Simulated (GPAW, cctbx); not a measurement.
## What do these deviations say about the bonding?

CaTi2Zn2, I4/mmm (no. 139), a = 4.7023 Å, b = 4.7023 Å, c = 9.8350 Å, α = 90.00°, β = 90.00°, γ = 90.00°.

| atom | mult. | x | y | z |
| --- | --- | --- | --- | --- |
| Zn1 | 4 | 1/2 | 0 | 1/4 |
| Ti1 | 4 | 1/2 | 1/2 | 0.1429 |
| Ca1 | 2 | 0 | 0 | 0 |

The cell comes from substitution in a known structure type and wasn't matched to any measured phase.

Absolute values of the static structure factors of the conventional cell from DFT (PBE, GPAW) against free spherical atoms, in electrons:

| hkl | d (Å) | free atoms | crystal |
| --- | --- | --- | --- |
| 002 | 4.918 | 94.24 | 94.31 |
| 101 | 4.242 | 13.25 | 13.41 |
| 110 | 3.325 | 2.51 | 2.00 |
| 112 | 2.755 | 114.46 | 114.22 |
| 103 | 2.689 | 88.63 | 88.31 |
| 004 | 2.459 | 67.52 | 68.01 |
| 200 | 2.351 | 185.27 | 184.80 |
| 202 | 2.121 | 78.17 | 77.14 |
| 211 | 2.056 | 10.41 | 10.43 |
| 114 | 1.977 | 115.25 | 114.47 |

**Question.** Which way does charge move, and which reflections show it best?

Project each element's phase sum on the total phase. At low angle |F| should rise if density moves to atoms that scatter in phase and fall if it moves to atoms that scatter against it.

| hkl | Zn in phase | Ti in phase | Ca in phase | change (e) | (%) |
| --- | --- | --- | --- | --- | --- |
| 002 | +4.0 | +0.9 | -2.0 | +0.07 | +0.1 |
| 101 | 0.0 | +2.5 | -2.0 | +0.16 | +1.2 |
| 110 | +4.0 | -4.0 | -2.0 | -0.50 | -20.1 |
| 112 | +4.0 | -0.9 | +2.0 | -0.24 | -0.2 |
| 103 | 0.0 | +3.6 | +2.0 | -0.32 | -0.4 |
| 004 | +4.0 | -3.6 | +2.0 | +0.49 | +0.7 |
| 200 | +4.0 | +4.0 | +2.0 | -0.47 | -0.3 |
| 202 | +4.0 | +0.9 | -2.0 | -1.02 | -1.3 |

Low-angle reflections that set elements apart and change by more than 0.05 e: 002, 101, 110, 112, 103, 004 and 202. The real-space density gives Voronoi charges Zn -0.05, Ti -0.03, Ca +0.15 e. The signs that these charges predict hold for 002, 101, 112 and 103 and fail for 110, 004 and 202, so the simple rule can't give the direction here. The reflections see the density near the nuclei and the atoms' change of size and shape; Voronoi cells count what crosses the midplanes.

Measured cost of the runs behind these results (CaTi2Zn2), on shared hosts:

| program | run | level | atoms | k-mesh | cutoff | hardware | wall time |
| --- | --- | --- | --- | --- | --- | --- | --- |
| GPAW | relaxation | PBE | 5 | 5×5×5 | 570 eV | 4 MPI ranks of Arm Neoverse V2 | 6.6 min |
| GPAW | SCF and density | PBE | 5 | 6×6×6 | 450 eV | 4 MPI ranks of Arm Neoverse V2 | 40 s |
| cctbx | structure factors | – | – | – | – | 1 thread of Arm Neoverse V2 | 0.27 s |

Each time is that of one step. Some steps read the files of earlier runs, which need not all be listed here.
